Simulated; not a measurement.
## Deformation potentials of Si3N4 (I-43d) by GW

Aim: how the gap of Si3N4 (I-43d) follows strain, by a semilocal functional, a hybrid and G0W0.

Method: a semilocal functional, HSE06 and G0W0, plane waves, PAW.

### Step 1. Starting point

The structure is cubic, space group I-43d (No. 220). Conventional cell: a = 6.475 Å, b = 6.475 Å, c = 6.475 Å, α = 90.00°, β = 90.00°, γ = 90.00°. Si has 4 N at 1.75 Å nearest. Nearest to N lie 3 Si at 1.75 Å. Farther neighbours and most contacts between anions are not listed.

Coordinates:

```xyz
14
Lattice="-3.2374 3.2374 3.2374 3.2374 -3.2374 3.2374 3.2374 3.2374 -3.2374" Properties=species:S:1:pos:R:3 pbc="T T T"
Si    2.4280    3.2374   -1.6187
Si   -1.6187    2.4280    3.2374
Si    0.8093    3.2374    1.6187
Si    1.6187    0.8093    3.2373
Si    3.2374   -1.6187    2.4280
Si    3.2374    1.6187    0.8093
N     1.8220    1.8220    1.8220
N     0.2033   -0.2033    3.0340
N     1.4154    4.6527   -1.4154
N     3.0340    0.2033   -0.2033
N    -1.4154    1.4154    4.6527
N     0.2033    0.2033    0.2033
N     4.6527   -1.4154    1.4154
N    -0.2033    3.0340    0.2033
```

The start is a cell from the Crystallography Open Database. This is not the form that Si3N4 usually takes at ambient conditions.

### Step 2. Unstrained: relaxing the ions

A relaxation at this level of theory: leftover forces would pass straight into the levels.

This step: DFT, LDA, plane waves, PAW; PAW set soft_1.

Contents of input.yaml:

```yaml
crystal:
  lattice:
    - [-3.23735, 3.23735, 3.23735]
    - [3.23735, -3.23735, 3.23735]
    - [3.23735, 3.23735, -3.23735]
  atoms:
    - { symbol: Si, position: [0.25, 0.125, 0.875] }
    - { symbol: Si, position: [0.875, 0.25, 0.125] }
    - { symbol: Si, position: [0.75, 0.375, 0.625] }
    - { symbol: Si, position: [0.625, 0.75, 0.375] }
    - { symbol: Si, position: [0.125, 0.875, 0.25] }
    - { symbol: Si, position: [0.375, 0.625, 0.75] }
    - { symbol: "N", position: [0.5628, 0.5628, 0.5628] }
    - { symbol: "N", position: [0.4372, 0.5, 0.0] }
    - { symbol: "N", position: [0.5, 0.0, 0.9372] }
    - { symbol: "N", position: [0.0, 0.4372, 0.5] }
    - { symbol: "N", position: [0.9372, 0.5, 0.0] }
    - { symbol: "N", position: [0.0628, 0.0628, 0.0628] }
    - { symbol: "N", position: [0.0, 0.9372, 0.5] }
    - { symbol: "N", position: [0.5, 0.0, 0.4372] }
kpoints:
  mp_grid: { grid: [4, 4, 4] }
hamiltonian:
  xc: lda
  pseudopotentials: { kind: paw, paw: { folder: soft_1 }, xc_functional: pbe }
scf:
  occupations: { method: fermi_dirac, width: 0.02 }
relax:
  f_tol: 0.01
```

On the command line:

```sh
$ dft run input.yaml --threads 3 --pin off --max-ram 92160MiB --backend cuda --events-out ev --progress --plain --runs-dir out --devices 1 --max-vram 13GiB
```

Numbers of over 12 decimals in the logs are rounded to 6 here.

The program printed:

```text
GPUs: using 1 of 1 available (devices: 1).
Engine: dft, x86_64-unknown-linux-gnu
Pseudopotentials: kind: paw
Pseudopotential: Si, paw, valence charge 4, recommended cutoff 420 eV (normal), soft_1/Si.paw
Pseudopotential: N, paw, valence charge 5, recommended cutoff 420 eV (normal), soft_1/N.paw
Functional definition: SPW92
  exchange = slater_x
  correlation = pw_c
device memory: the entry about to start is reckoned to put 2.6 GiB on a device that reports 57.5 GiB free (of which the cap on the GPU budget leaves the run 13.0 GiB)
GPU FFT provider: cuFFT
GPU libraries: cuBLAS 13.8.2, cuFFT 12.4.0, cuSOLVER 12.3.4
Crystal: 14 atoms, lattice volume = 135.715 Å³
Basis set: ecut = 420 eV, 2659 PW (Γ)
Bands: 46, of which v1, the nominal top of the filled ones, is band 32 counted from 1 (31 counted from 0)
Symmetry: 24 space group operations
Space group: I-43d (ITA 220), of the structure as read, at distance tolerance 5.1e-5 Å
k-points: 8 of 64 (time reversal used)
Non-local potential: Si, projectors of the file, l = 0: 2, l = 1: 2, l = 2: 1
Non-local potential: N, projectors of the file, l = 0: 2, l = 1: 2, l = 2: 1
PAW form: soft (Blöchl's): semilocal exchange-correlation on the pseudo side does not see the compensation charge
PAW frozen core: Si, regenerated for the run's functional, and the local potential with it (the file was generated under x = pbe(κ = 0.804, μ = 0.219515), c = pbe(β = 0.066725))
PAW frozen core: N, regenerated for the run's functional, and the local potential with it (the file was generated under x = pbe(κ = 0.804, μ = 0.219515), c = pbe(β = 0.066725))
PAW one-centre angular grid: Si, 110 points (default); XC on 64 Gauss nodes
PAW one-centre angular grid: N, 110 points (default); XC on 64 Gauss nodes
Initial density: superposition of atomic densities (chi_scale 0.1, normalization cell, long waves kept (reshape's long-wave potential 0.00 eV rms))
Initial wavefunctions: pseudopotential atomic-orbital guess
GPU buffer pool allocated for 64000 grid points (all kernels)
GPU transforms: local potential and band sums: pruned to the plane-wave sphere, on 40×40×40
Functional: x = slater, c = lda
SCF iter   1: F=—  HF=-6670.343566 eV  |F-HF|=—  |Δ(HF+E_count)|=         —  Δρ=1.54e-1  dr2=3.34e1  ethr=3.10e-3  ⟨swp⟩=6.5  Hψ=1729  notcnv=0  defer=7
preconditioner: auto → Resta (q_TF=auto, 2.407 Å⁻¹)  ε∞=3.8  [insulator: Δε(μ)=5.767 eV  Ē_g=15.125 eV  σ=0.020 eV  W_gap=1.00  n_scr=42 (ndim 8)  ℏωp=25.5 eV  f_vac=0.000  D(μ)=0.00/eV (n_scr^D=0)  ε∞_Penn≈3.8]
SCF iter   2: F=—  HF=-6660.077498 eV  |F-HF|=—  |Δ(HF+E_count)|=    1.03e1  Δρ=4.96e-2  dr2=1.87e0  ethr=3.10e-3  ⟨swp⟩=4.2  Hψ=1008  notcnv=0  defer=52
[...]
relax step   1: F+E_penalty+E_count = -6659.51283996 eV  Δ(F+E_penalty+E_count) = +0.000e0 eV  max|allowed force component| = 2.058e-2 eV/Å  Δτ_max = 0.0000 Å  (7 SCF iters, dr2 threshold 2.50e-6 eV, accepted)
[...]
relax step   2: F+E_penalty+E_count = -6659.51337606 eV  Δ(F+E_penalty+E_count) = -5.361e-4 eV  max|allowed force component| = 1.288e-2 eV/Å  Δτ_max = 0.0023 Å  (4 SCF iters, accepted)
[...]
relax step   3: F+E_penalty+E_count = -6659.51371770 eV  Δ(F+E_penalty+E_count) = -3.416e-4 eV  max|allowed force component| = 7.721e-5 eV/Å  Δτ_max = 0.0039 Å  (5 SCF iters, accepted)
SCF converged after 5 iterations
Free energy (F): -6659.513718 eV
Harris-Foulkes:  -6659.513718 eV  (|F-HF|=3.81e-9)
Internal energy: -6659.513718 eV  (E = F + TS)
E sigma→0 (E₀):  -6659.513718 eV
Fermi energy:    11.028044 eV
--- Per-component energies (eV) ---
  E_band       = 122.862789
  E_kinetic    = 1325.031220
  E_local      = -1638.821168  (includes V_loc(G=0)·N_el)
  E_nonlocal   = 420.919357
  E_hartree    = 552.976776
  E_xc         = -817.975844
  E_vxc        = -903.232623  (∫ρ·V_xc dr)
  E_paw        = -3865.051089  (= ΣΔE_a)
  E_vpaw       = -186.993521  (= ΣTr[D̂ρ^β])
  E_aug_tail   = 0.007113  (compensation charges beyond the density's cutoff)
  E_ewald      = -2637.746420
  E_core_change = 1.146337  (= ΣΔE_core)
  E_smearing   = -0.000000  (= −TS)
  E_closure    = -0.000000  (closes the sum)
  Σ components = -6659.513718   (vs F -6659.513718, Δ=0.00e0)
--- Forces (eV/Å), atoms counted from 1 ---
  atom   1  Si    -0.00000000     0.00000000    -0.00000000
  atom   2  Si    -0.00000000    -0.00000000     0.00000000
  atom   3  Si    -0.00000000    -0.00000000    -0.00000000
  atom   4  Si    -0.00000000    -0.00000000     0.00000000
  atom   5  Si    -0.00000000    -0.00000000     0.00000000
  atom   6  Si    -0.00000000    -0.00000000     0.00000000
  atom   7  N     -0.00007721    -0.00007721    -0.00007721
  atom   8  N     -0.00007721     0.00007721     0.00007721
  atom   9  N      0.00007721     0.00007721    -0.00007721
  atom  10  N      0.00007721    -0.00007721     0.00007721
  atom  11  N     -0.00007721     0.00007721     0.00007721
  atom  12  N     -0.00007721    -0.00007721    -0.00007721
  atom  13  N      0.00007721    -0.00007721     0.00007721
  atom  14  N      0.00007721     0.00007721    -0.00007721
  max |Σ_I F_I| component: 2.69e-17 eV/Å
--- Relaxed structure (3 steps of the walk, 3 accepted, 0 SCFs on fresh bases) ---
  F+E_penalty+E_count = -6659.51371770 eV   max|allowed force component| = 7.721e-5 eV/Å
  atoms:
    - { symbol: Si, position: [0.25, 0.125000, 0.875] }
    - { symbol: Si, position: [0.875, 0.250000, 0.125] }
    - { symbol: Si, position: [0.75, 0.375, 0.625] }
    - { symbol: Si, position: [0.625000, 0.75, 0.375] }
    - { symbol: Si, position: [0.125, 0.875, 0.250000] }
    - { symbol: Si, position: [0.375, 0.625, 0.75] }
    - { symbol: N, position: [0.563904, 0.563904, 0.563904] }
    - { symbol: N, position: [0.436096, 0.5, 0.0] }
    - { symbol: N, position: [0.500000, 0.0, 0.936096] }
    - { symbol: N, position: [0.0, 0.436096, 0.5] }
    - { symbol: N, position: [0.936096, 0.500000, 0.0] }
    - { symbol: N, position: [0.063904, 0.063904, 0.063904] }
    - { symbol: N, position: [0.0, 0.936096, 0.500000] }
    - { symbol: N, position: [0.5, 0.0, 0.436096] }
```

Run time: 5 s. Hardware: 1 × NVIDIA H100 80GB HBM3 (shared by 6 runs) with 3 threads of AMD EPYC 7R13 (Zen 3), shared host; peak memory 0.93 GiB.

The steps of the relaxation:

| step | energy less that of the first step (eV) | largest force component (eV/Å) |
| --- | --- | --- |
| 1 | 0.0000 | 0.0206 |
| 2 | -0.0005 | 0.0129 |
| 3 | -0.0009 | 0.0001 |

Forces are held to the 24 operations that the run works with; a distortion that breaks them can't arise in this run.

### Step 3. Unstrained: LDA

Contents of input.yaml:

```yaml
crystal:
  lattice:
    - [-3.23735, 3.23735, 3.23735]
    - [3.23735, -3.23735, 3.23735]
    - [3.23735, 3.23735, -3.23735]
  atoms:
    - { symbol: Si, position: [0.25, 0.125, 0.875] }
    - { symbol: Si, position: [0.875, 0.25, 0.125] }
    - { symbol: Si, position: [0.75, 0.375, 0.625] }
    - { symbol: Si, position: [0.625, 0.75, 0.375] }
    - { symbol: Si, position: [0.125, 0.875, 0.25] }
    - { symbol: Si, position: [0.375, 0.625, 0.75] }
    - { symbol: "N", position: [0.5639036683, 0.5639036683, 0.5639036683] }
    - { symbol: "N", position: [0.4360963317, 0.5, 0.0] }
    - { symbol: "N", position: [0.5, 0.0, 0.9360963317] }
    - { symbol: "N", position: [0.0, 0.4360963317, 0.5] }
    - { symbol: "N", position: [0.9360963317, 0.5, 0.0] }
    - { symbol: "N", position: [0.0639036683, 0.0639036683, 0.0639036683] }
    - { symbol: "N", position: [0.0, 0.9360963317, 0.5] }
    - { symbol: "N", position: [0.5, 0.0, 0.4360963317] }
kpoints:
  mp_grid: { grid: [6, 6, 6] }
  band_path:
    path:
      - [0.0, 0.0, 0.0]
      - [0.5, -0.5, 0.5]
      - [0.0, 0.0, 0.5]
      - [0.25, 0.25, 0.25]
      - [0.0, 0.3333333333, 0.3333333333]
      - [0.15, -0.15, 0.15]
      - [0.0, 0.0, 0.2]
    npoints: 1
hamiltonian:
  xc: lda
  pseudopotentials: { kind: paw, paw: { folder: soft_1 }, xc_functional: pbe }
scf:
  occupations: { method: fermi_dirac, width: 0.02 }
  n_extra_bands: 8
output:
  eigenvalues: true
  forces: true
  stress: true
```

The program printed:

```text
[...]
GPUs: using 1 of 1 available (devices: 1).
[...]
GPU FFT provider: cuFFT
GPU libraries: cuBLAS 13.8.2, cuFFT 12.4.0, cuSOLVER 12.3.4
Crystal: 14 atoms, lattice volume = 135.715 Å³
Basis set: ecut = 420 eV, 2659 PW (Γ)
Bands: 40, of which v1, the nominal top of the filled ones, is band 32 counted from 1 (31 counted from 0)
Symmetry: 24 space group operations
[...]
k-points: 16 of 216 (time reversal used)
[...]
GPU buffer pool allocated for 64000 grid points (all kernels)
[...]
SCF iter   1: F=—  HF=-6670.363768 eV  |F-HF|=—  |Δ(HF+E_count)|=         —  Δρ=1.54e-1  dr2=3.35e1  ethr=3.10e-3  ⟨swp⟩=7.8  Hψ=3140  notcnv=0
[...]
SCF iter   8: F=-6659.514460 eV  HF=-6659.514460 eV  |F-HF|=3.27e-11  |Δ(HF+E_count)|=   3.77e-9  Δρ=5.41e-7  dr2=3.17e-10  ethr=3.20e-11  ⟨swp⟩=1.9  Hψ=2126  notcnv=0
SCF 1 converged in 8 iterations: F = -6659.514460 eV  dr2 = 3.17e-10
[...]
NSCF: frozen V_eff on 7 k-points
SCF converged after 8 iterations
Free energy (F): -6659.514460 eV
[...]
Internal energy: -6659.514460 eV  (E = F + TS)
E sigma→0 (E₀):  -6659.514460 eV
Fermi energy:    11.033800 eV
[...]
--- Forces (eV/Å), atoms counted from 1 ---
  atom   1  Si    -0.00000000     0.00000000    -0.00000000
  atom   2  Si     0.00000000     0.00000000     0.00000000
  atom   3  Si    -0.00000000     0.00000000    -0.00000000
  atom   4  Si     0.00000000    -0.00000000     0.00000000
  atom   5  Si     0.00000000     0.00000000     0.00000000
  atom   6  Si     0.00000000     0.00000000    -0.00000000
  atom   7  N     -0.00003918    -0.00003918    -0.00003918
  atom   8  N     -0.00003918     0.00003918     0.00003918
  atom   9  N      0.00003918     0.00003918    -0.00003918
  atom  10  N      0.00003918    -0.00003918     0.00003918
  atom  11  N     -0.00003918     0.00003918     0.00003918
  atom  12  N     -0.00003918    -0.00003918    -0.00003918
  atom  13  N      0.00003918    -0.00003918     0.00003918
  atom  14  N      0.00003918     0.00003918    -0.00003918
  max |Σ_I F_I| component: 2.58e-16 eV/Å
--- Stress (GPa, compression-positive) ---
       -7.518848      -0.000000       0.000000
        0.000000      -7.518848       0.000000
       -0.000000       0.000000      -7.518848
  P = ⅓ Tr σ = -7.5188 GPa (-75.188 kbar)
--- Band table (eV; the first three rows and the last of 16) ---
  k-point 0: bands = [... 28 lower, 8.8858, 8.8858, 8.8858, 8.9803, 13.5355, 13.5355, 13.6128, 13.6128, ... 4 higher]
  k-point 1: bands = [... 28 lower, 8.5231, 8.7130, 8.9196, 8.9374, 13.0528, 13.2156, 13.8183, 14.0990, ... 4 higher]
  k-point 2: bands = [... 28 lower, 7.7120, 8.2303, 8.9945, 9.0005, 13.3612, 13.4369, 14.3381, 14.8177, ... 4 higher]
  k-point 15: bands = [... 28 lower, 7.1259, 7.1259, 7.8255, 7.8255, 14.2735, 14.2735, 14.2735, 14.2735, ... 4 higher]
```

Wall time 5.1 s (1 × NVIDIA H100 80GB HBM3 (shared by 6 runs) with 3 threads); peak memory 0.9 GiB; 5.4 s of CPU time.

The column dr2 measures how far the density is from self-consistency, as an energy; F and HF (Harris–Foulkes) agree once it is small.

Numbers from this step:

* pressure: -7.519 GPa
* gap: 3.917 eV
* valence top at: k = (0.000, 0.333, 0.333)
* conduction bottom at: k = (0.150, -0.150, 0.150)
* least direct gap: 4.097 eV

The gap is indirect, with the least direct gap 0.18 eV higher. The pressure of -8 GPa says that this functional would shrink the cell; it is kept.

### Step 4. Unstrained: G0W0

G0W0 replaces the xc potential by the self-energy, built once from these orbitals. Only a window of levels is corrected, while the sums run over the empty bands that the input names. This step takes PAW set soft_1 files.

This step: G0W0 on LDA, plane waves, PAW; PAW set soft_1.

input.yaml, the sections that differ from step 3:

```yaml
kpoints:
  mp_grid: { grid: [4, 4, 4] }
scf:
  occupations: { method: fixed }
gw:
  n_empty_bands: 510
  ecut_chi: 140
  qp_bands: [v4, c4]
  qp_kpoints: band_edges
  screening: { model: contour_deformation }
# crystal, hamiltonian: as in step 3
# output: removed
```

The program printed:

```text
GPUs: using 1 of 1 available (devices: 1).
[...]
GPU FFT provider: cuFFT
GPU libraries: cuBLAS 13.8.2, cuFFT 12.4.0, cuSOLVER 12.3.4
Crystal: 14 atoms, lattice volume = 135.715 Å³
Basis set: ecut = 420 eV, 2659 PW (Γ)
Bands: 46, of which v1, the nominal top of the filled ones, is band 32 counted from 1 (31 counted from 0)
Symmetry: 24 space group operations
[...]
k-points: 8 of 64 (time reversal used)
[...]
GPU buffer pool allocated for 64000 grid points (all kernels)
[...]
SCF iter   1: F=—  HF=-6670.364062 eV  |F-HF|=—  |Δ(HF+E_count)|=         —  Δρ=1.54e-1  dr2=3.35e1  ethr=3.10e-3  ⟨swp⟩=5.0  Hψ=1439  notcnv=0  defer=83
[...]
SCF iter   7: F=-6659.513718 eV  HF=-6659.513718 eV  |F-HF|=1.28e-8  |Δ(HF+E_count)|=   4.13e-7  Δρ=8.01e-6  dr2=4.91e-8  ethr=1.56e-10  ⟨swp⟩=13.5  Hψ=2229  notcnv=0
SCF 1 converged in 7 iterations: F = -6659.513718 eV  dr2 = 4.91e-8
[...]
G₀W₀ screening: q 1/8
[... further progress lines ...]
SCF converged after 7 iterations
Free energy (F): -6659.513718 eV
[...]
Internal energy: -6659.513718 eV  (E = F + TS)
E sigma→0 (E₀):  -6659.513718 eV
Fermi energy:    9.036803 eV
[...]
--- Band table (eV; the first three rows and the last of 8) ---
  k-point 0: bands = [... 28 lower, 8.8858, 8.8858, 8.8858, 8.9803, 13.5354, 13.5354, 13.6128, 13.6128, ... 10 higher]
  k-point 1: bands = [... 28 lower, 8.1452, 8.4796, 8.9559, 8.9665, 13.1037, 13.2506, 14.0503, 14.4469, ... 10 higher]
  k-point 2: bands = [... 28 lower, 7.7510, 7.7510, 9.0368, 9.0368, 13.8377, 13.8377, 14.8893, 14.8893, ... 10 higher]
  k-point 7: bands = [... 28 lower, 7.1259, 7.1259, 7.8255, 7.8255, 14.2735, 14.2735, 14.2735, 14.2735, ... 10 higher]
--- G₀W₀: contour deformation, 6 samples at zero and on the imaginary axis and 2 off it, 64 q-points, 510 empty bands' worth ---
  eigenvalues of the whole cell's RPA ε∞ on this k-mesh (on a slab, of 1 + 4πα/V) = 4.5324, 4.5324, 4.5324; static W/v taken at q = 0 is 0.220634
  bands read: the sum over 542 bands ends inside a degenerate multiplet in 2 slots, whose members it reads at an even weight; the widest, k=7: bands 539 to 544 (counted from 1) at 4/6 each
  gw.qp_kpoints: band_edges: 8 of 8 stored k-points solved, in 1 pass; an edge of the gap read off the rows below is read off those points alone
    ik  band        ε_KS         Σx   Σc(E_QP)       V_xc       Z   E_QP_lin       E_QP  E_QP is
     0    29      8.8858   -21.6196     3.1599   -17.7867  0.7857     8.2090     8.2128  root
     0    30      8.8858   -21.6196     3.1599   -17.7867  0.7857     8.2090     8.2128  root
     0    31      8.8858   -21.6196     3.1599   -17.7867  0.7857     8.2090     8.2128  root
     0    32      8.9803   -21.7011     3.2448   -17.7628  0.7853     8.2827     8.2868  root
     0    33     13.5354    -6.8949    -4.5003   -12.3817  0.8299    14.5287    14.5220  root
     0    34     13.5354    -6.8949    -4.5003   -12.3817  0.8299    14.5287    14.5220  root
     0    35     13.6128    -8.8552    -4.4891   -14.4001  0.8214    14.6762    14.6686  root
     0    36     13.6128    -8.8552    -4.4891   -14.4001  0.8214    14.6762    14.6686  root
[...]
7    33     14.2735    -6.8918    -4.6944   -12.5944  0.8258    15.2894    15.2817  root
     7    34     14.2735    -6.8918    -4.6944   -12.5944  0.8258    15.2894    15.2817  root
     7    35     14.2735    -6.8918    -4.6944   -12.5944  0.8258    15.2894    15.2817  root
     7    36     14.2735    -6.8918    -4.6944   -12.5944  0.8258    15.2894    15.2817  root
```

Elapsed: 19 s, on 1 × NVIDIA H100 80GB HBM3 (shared by 6 runs) with 3 threads; peak memory 1.7 GiB.

Numbers from this step:

```
bands summed                                 : 542
RPA ε∞ on this mesh (eigenvalues)            : 4.532, 4.532, 4.532
plane waves in the screening matrix          : 531
q-points in the mesh                         : 64
G0W0 gap on the mesh                         : 5.553 eV
k of the valence top                         : 0, 0, -0.5
k of the conduction bottom                   : 0.25, 0.25, -0.25
starting gap on the mesh                     : 3.947 eV
Z at the valence top                         : 0.7856
Z at the conduction bottom                   : 0.8333
least direct G0W0 gap on the computed points : 5.790 eV
```

The gap on the mesh goes from 3.95 eV to 5.55 eV, a correction of +1.61 eV. Between the two edge states, bare exchange in place of the xc potential would open the gap by 9.22 eV, and correlation takes back 7.62 eV. The start differs from the 3.92 eV found before because this mesh misses an edge.

(Continued in part 2 of 5.)

[Paths, hosts, dates, memory and timing lines, banners, echoed tables and standing remarks are left out of the program output.]

[Logs are printed without paths, hosts, clocks, repeated set-up lines and the standing remarks that a program may print on its own settings, such as how far it seeks lower states.]

[Runs of the session that timed out or met a known fault of the program may be left out.]

[Cells called generated may have been cut or substituted from an entry of the Crystallography Open Database or the Materials Project.]

[Hosts, paths, dates, database ids (printed as entryN), source tags and the programs' standing remarks are cut or masked in the printed files.]
